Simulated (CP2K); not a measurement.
# Core excitations of phenolate

Where do the core excitations of phenolate lie (O K edge), and which settings decide that?

Method: linear-response TDDFT with core-valence separation, all-electron GAPW, in CP2K 2026.2.

This is a report of a sequence of runs, with most program output left out.

## 1. The structure

Bond lengths: O1–C2 1.275 Å, C2–C3 1.408 Å, C3–C4 1.403 Å, C4–C5 1.388 Å, C5–C6 1.388 Å, C2–C7 1.407 Å, C6–C7 1.403 Å, C3–H8 1.089 Å, C4–H9 1.084 Å, C5–H10 1.083 Å, C6–H11 1.084 Å, C7–H12 1.089 Å. Angles: O1–C2–C3 122.8°, O1–C2–C7 122.8°, C3–C2–C7 114.5°, C2–C3–C4 123.3°, C2–C3–H8 118.0°, C4–C3–H8 118.7°, C3–C4–C5 120.0°, C3–C4–H9 119.4°, C5–C4–H9 120.7°, C4–C5–C6 119.0°, C4–C5–H10 120.5°, C6–C5–H10 120.5°, C5–C6–C7 120.0°, C5–C6–H11 120.6°.

## 2. Relaxing the start structure

The start structure is a rough guess, built from the bonding pattern.

Input file run.inp:

```
&GLOBAL
  PROJECT mol
  RUN_TYPE GEO_OPT
  PRINT_LEVEL LOW
  PREFERRED_DIAG_LIBRARY SCALAPACK
&END GLOBAL
&MOTION
  &GEO_OPT
    OPTIMIZER BFGS
    MAX_ITER 60
    MAX_FORCE 6.0E-4
    MAX_DR 6.0E-3
    RMS_DR 3.0E-3
  &END GEO_OPT
&END MOTION
&FORCE_EVAL
  &DFT
    BASIS_SET_FILE_NAME BASIS_MOLOPT_UZH
    POTENTIAL_FILE_NAME POTENTIAL_UZH
    CHARGE -1
    &MGRID
      CUTOFF 320
      REL_CUTOFF 40
    &END MGRID
    &POISSON
      PERIODIC NONE
      PSOLVER WAVELET
    &END POISSON
    &SCF
      EPS_SCF 1.0E-6
      MAX_SCF 60
    &END SCF
    &XC
      &XC_FUNCTIONAL PBE
      &END XC_FUNCTIONAL
    &END XC
  &END DFT
  &SUBSYS
    &CELL
      ABC 12 12 12
      PERIODIC NONE
    &END CELL
    &TOPOLOGY
      &CENTER_COORDINATES
      &END CENTER_COORDINATES
    &END TOPOLOGY
    &COORD
      O     2.538600    0.933700    0.186800
      C     1.344800    0.494600    0.098900
      C     0.312800    1.214600   -0.531700
      C    -1.004100    0.742000   -0.634500
      C    -1.341700   -0.493500   -0.098700
      C    -0.359800   -1.243600    0.534200
      C     0.950300   -0.750000    0.624600
      H     0.554500    2.186800   -0.959500
      H    -1.749500    1.349900   -1.134400
      H    -2.356100   -0.866500   -0.173400
      H    -0.593900   -2.211700    0.961900
      H     1.704100   -1.356100    1.125700
    &END COORD
    &KIND O
      BASIS_SET TZV2P-MOLOPT-PBE-GTH-q6
      POTENTIAL GTH-PBE-q6
    &END KIND
    &KIND C
      BASIS_SET TZV2P-MOLOPT-PBE-GTH-q4
      POTENTIAL GTH-PBE-q4
    &END KIND
    &KIND H
      BASIS_SET TZV2P-MOLOPT-PBE-GTH-q1
      POTENTIAL GTH-PBE-q1
    &END KIND
  &END SUBSYS
&END FORCE_EVAL
```

Started as:

```bash
> OMP_NUM_THREADS=2 cp2k.psmp -i run.inp -o run.out
```

Run time: 3.7 min. Hardware: 2 threads of Arm Neoverse V1, shared host; peak memory 0.95 GiB.

The optimisation converged. Bond lengths (Å): O1–C2 1.282, C2–C3 1.451, C2–C7 1.451, C3–C4 1.392, C4–C5 1.408, C5–C6 1.408, C6–C7 1.393, C–H 1.091 to 1.096.

## 3. O K edge, PBEh(45%), aug-cc-pVDZ

One atom of each bonding pattern is excited: O1 (bonded to C).

Input file run.inp:

```
&GLOBAL
  PROJECT mol
  RUN_TYPE ENERGY
  PRINT_LEVEL LOW
  PREFERRED_DIAG_LIBRARY SCALAPACK
&END GLOBAL
&FORCE_EVAL
  &DFT
    BASIS_SET_FILE_NAME EMSL_BASIS_SETS
    POTENTIAL_FILE_NAME POTENTIAL
    AUTO_BASIS RI_XAS MEDIUM
    CHARGE -1
    &MGRID
      CUTOFF 300
      REL_CUTOFF 50
      NGRIDS 5
    &END MGRID
    &QS
      METHOD GAPW
    &END QS
    &POISSON
      PERIODIC NONE
      PSOLVER WAVELET
    &END POISSON
    &SCF
      SCF_GUESS ATOMIC
      EPS_SCF 1.0E-07
      MAX_SCF 60
    &END SCF
    &XC
      &XC_FUNCTIONAL
        &HYB_GGA_XC_PBEH
          _BETA 0.45
        &END HYB_GGA_XC_PBEH
      &END XC_FUNCTIONAL
      &HF
        FRACTION 0.45
        &MEMORY
          MAX_MEMORY 6000
        &END MEMORY
      &END HF
    &END XC
    &XAS_TDP
      &DONOR_STATES
        DEFINE_EXCITED BY_INDEX
        ATOM_LIST 1
        STATE_TYPES 1s
        N_SEARCH 7
        LOCALIZE
      &END DONOR_STATES
      TAMM_DANCOFF T
      N_EXCITED 30
      GRID O 150 200
      &KERNEL
        RI_REGION 3
        &XC_FUNCTIONAL
          &HYB_GGA_XC_PBEH
            _BETA 0.45
          &END HYB_GGA_XC_PBEH
        &END XC_FUNCTIONAL
        &EXACT_EXCHANGE
          FRACTION 0.45
        &END EXACT_EXCHANGE
      &END KERNEL
    &END XAS_TDP
    &LOCALIZE
    &END LOCALIZE
  &END DFT
  &SUBSYS
    &CELL
      ABC 13 13 13
      PERIODIC NONE
    &END CELL
    &TOPOLOGY
      &CENTER_COORDINATES
      &END CENTER_COORDINATES
    &END TOPOLOGY
    &COORD
      O     2.567462    0.939021    0.213675
      C     1.368360    0.496904    0.113582
      C     0.309197    1.237205   -0.545512
      C    -0.993171    0.755939   -0.646328
      C    -1.361260   -0.493522   -0.111453
      C    -0.363344   -1.248010    0.534650
      C     0.945734   -0.785100    0.647007
      H     0.577022    2.209820   -0.967109
      H    -1.748794    1.364803   -1.155671
      H    -2.385005   -0.863177   -0.192556
      H    -0.621648   -2.225529    0.957855
      H     1.705447   -1.388354    1.151859
    &END COORD
    &KIND O
      BASIS_SET aug-cc-pVDZ
      POTENTIAL ALL
    &END KIND
    &KIND C
      BASIS_SET aug-cc-pVDZ
      POTENTIAL ALL
    &END KIND
    &KIND H
      BASIS_SET aug-cc-pVDZ
      POTENTIAL ALL
    &END KIND
  &END SUBSYS
&END FORCE_EVAL
```

It took 82 s on 2 threads; peak memory 2.1 GiB; 2.5 min of CPU time.

206 basis functions. The leading line of an atom is its first one with 35 % of the strongest within 2.5 eV of its lowest line over the strength cut. The first lines with a strength over 0.0015, states within 0.01 eV together:

| atom | energy (eV) | states | strength, one atom |
| --- | --- | --- | --- |
| O1 (bonded to C) | 527.61 | 1 | 0.0253 |
|  | 530.59 | 1 | 0.0028 |
|  | 530.60 | 1 | 0.0031 |
|  | 530.99 | 1 | 0.0019 |
|  | 533.06 | 1 | 0.0075 |
|  | 533.61 | 1 | 0.0051 |
|  | 534.11 | 1 | 0.0052 |

On this uncorrected scale the thresholds (GW2X ionisation energy less its shift, from the run below) lie at O1 525.9 eV; lines above them are discretised continuum.

Broadened with Gaussians of full width 0.5 eV, alike atoms added (oscillator strength per eV; rows of zeros left out):

| E (eV) | sum |
| --- | --- |
| 527.00 | 0.001 |
| 527.25 | 0.012 |
| 527.50 | 0.042 |
| 527.75 | 0.039 |
| 528.00 | 0.010 |
| 528.25 | 0.002 |
| 528.50 | 0.002 |
| 528.75 | 0.001 |
| 529.75 | 0.001 |
| 530.00 | 0.002 |
| 530.25 | 0.005 |
| 530.50 | 0.012 |
| 530.75 | 0.012 |
| 531.00 | 0.006 |
| 531.25 | 0.003 |
| 531.50 | 0.002 |
| 531.75 | 0.002 |
| 532.00 | 0.003 |
| 532.25 | 0.001 |
| 532.50 | 0.001 |
| 532.75 | 0.005 |
| 533.00 | 0.014 |
| 533.25 | 0.012 |
| 533.50 | 0.010 |
| 533.75 | 0.010 |
| 534.00 | 0.015 |
| 534.25 | 0.027 |

## 4. GW2X correction, O K edge

Changed: GW2X switched on. The orbitals of the earlier run with this functional and basis are copied in, so most of the SCF is skipped.

Changes to run.inp since step 3:

```diff
@@ -25,3 +25,3 @@
     &SCF
-      SCF_GUESS ATOMIC
+      SCF_GUESS RESTART
       EPS_SCF 1.0E-07
@@ -64,2 +64,4 @@
       &END KERNEL
+      &GW2X
+      &END GW2X
     &END XAS_TDP
```

It took 27 s on 2 threads; peak memory 2.2 GiB; 49 s of CPU time.

The closing ENERGY line (-305.004 Ha) differs from the SCF total energy (-306.606 Ha); it is printed after the GW2X step and isn't used here.

Against PBEh(45%) in aug-cc-pVDZ, the leading line moves by +4.03 eV, to 531.64 eV.

| atom | GW2X shift (eV) | core ionisation energy (eV) | leading line (eV) | term value (eV) |
| --- | --- | --- | --- | --- |
| O1 | 4.03 | 529.97 | 531.64 | -1.67 |

## 5. Another functional, O K edge

Changed: functional from PBEh(45%) to PBE0.

Changes to run.inp since step 3:

```diff
@@ -32,3 +32,2 @@
         &HYB_GGA_XC_PBEH
-          _BETA 0.45
         &END HYB_GGA_XC_PBEH
@@ -36,3 +35,3 @@
       &HF
-        FRACTION 0.45
+        FRACTION 0.25
         &MEMORY
@@ -57,3 +56,2 @@
           &HYB_GGA_XC_PBEH
-            _BETA 0.45
           &END HYB_GGA_XC_PBEH
@@ -61,3 +59,3 @@
         &EXACT_EXCHANGE
-          FRACTION 0.45
+          FRACTION 0.25
         &END EXACT_EXCHANGE
```

It took 84 s on 2 threads; peak memory 2.1 GiB.

Against PBEh(45%) in aug-cc-pVDZ, the leading line moves by -8.41 eV, to 519.20 eV; the strength of O1's goes from 0.0253 to 0.0181. The next line of O1 over the strength cut lies 2.10 eV higher, against 2.98.

## 6. Another basis, O K edge

Changed: basis from aug-cc-pVDZ to pc-1.

Changes to run.inp since step 3:

```diff
@@ -92,3 +92,3 @@
     &KIND O
-      BASIS_SET aug-cc-pVDZ
+      BASIS_SET pc-1
       POTENTIAL ALL
@@ -96,3 +96,3 @@
     &KIND C
-      BASIS_SET aug-cc-pVDZ
+      BASIS_SET pc-1
       POTENTIAL ALL
@@ -100,3 +100,3 @@
     &KIND H
-      BASIS_SET aug-cc-pVDZ
+      BASIS_SET pc-1
       POTENTIAL ALL
```

The job ended after 35 s (2 threads; peak memory 1.2 GiB; 59 s of CPU time).

Against PBEh(45%) in aug-cc-pVDZ, the leading line moves by -0.86 eV, to 526.75 eV; the strength of O1's goes from 0.0253 to 0.0276. The next line of O1 over the strength cut lies 2.77 eV higher, against 2.98.

| atom | energy (eV) | states | strength, one atom |
| --- | --- | --- | --- |
| O1 (bonded to C) | 526.75 | 1 | 0.0276 |
|  | 529.52 | 1 | 0.0025 |
|  | 531.24 | 1 | 0.0036 |
|  | 532.62 | 1 | 0.0028 |

## 7. Another input, O K edge

In this try the input is made faulty on purpose, to show what that does.

Changes to run.inp since step 3:

```diff
@@ -25,3 +25,3 @@
     &SCF
-      SCF_GUESS ATOMIC
+      SCF_GUESS RESTART
       EPS_SCF 1.0E-07
@@ -52,3 +52,3 @@
       N_EXCITED 30
-      GRID O 150 200
+      GRID O 10 15
       &KERNEL
```

The job ended after 22 s (2 threads; peak memory 1.9 GiB; 41 s of CPU time).

The input has a fault: the atomic grid of the kernel is far too coarse. Against PBEh(45%) in aug-cc-pVDZ, the leading line moves by -0.01 eV, to 527.60 eV.

| atom | energy (eV) | states | strength, one atom |
| --- | --- | --- | --- |
| O1 (bonded to C) | 527.60 | 1 | 0.0253 |
|  | 530.59 | 1 | 0.0028 |
|  | 530.60 | 1 | 0.0031 |
|  | 530.99 | 1 | 0.0019 |

## 8. The O K edge level by level

| level | exact exchange (%) | O1 (eV) |
| --- | --- | --- |
| PBE0 | 25 | 519.20 |
| PBEh(45%) | 45 | 527.61 |
| PBEh(45%) + GW2X | 45 | 531.64 |

Leading lines.

## 9. Outcome

| Property | Result |
| --- | --- |
| O 1s ionisation energy, PBEh(45%) + GW2X | O1 529.97 eV |
| O K edge, leading lines, PBEh(45%) + GW2X | O1 531.64 eV |

**Reading.** At the O K edge the leading line of O1 moves from 519.2 eV (PBE0) to 527.6 eV (PBEh(45%)); with GW2X it lies at 531.6 eV (PBEh(45%)). Lines are vertical, at one geometry, with no vibrational structure. GW2X ionisation energies and lines can be off by 1 to 2 eV either way, and a good line position may hide errors that cancel. These values hold no scalar relativity, about 0.4 eV for O 1s. Rydberg lines, and the discretised continuum above threshold, depend on the basis and the box. The ion (charge -1) is isolated, with no counter-ion or solvent. In an isolated anion many lines lie above the ionisation threshold and are held only by the finite basis.

[Logs are printed without paths, hosts, clocks, repeated set-up lines and the standing remarks that a program may print on its own settings, such as how far it seeks lower states.]

[Hosts, paths, dates, database ids (printed as entryN), source tags and the programs' standing remarks are cut or masked in the printed files.]
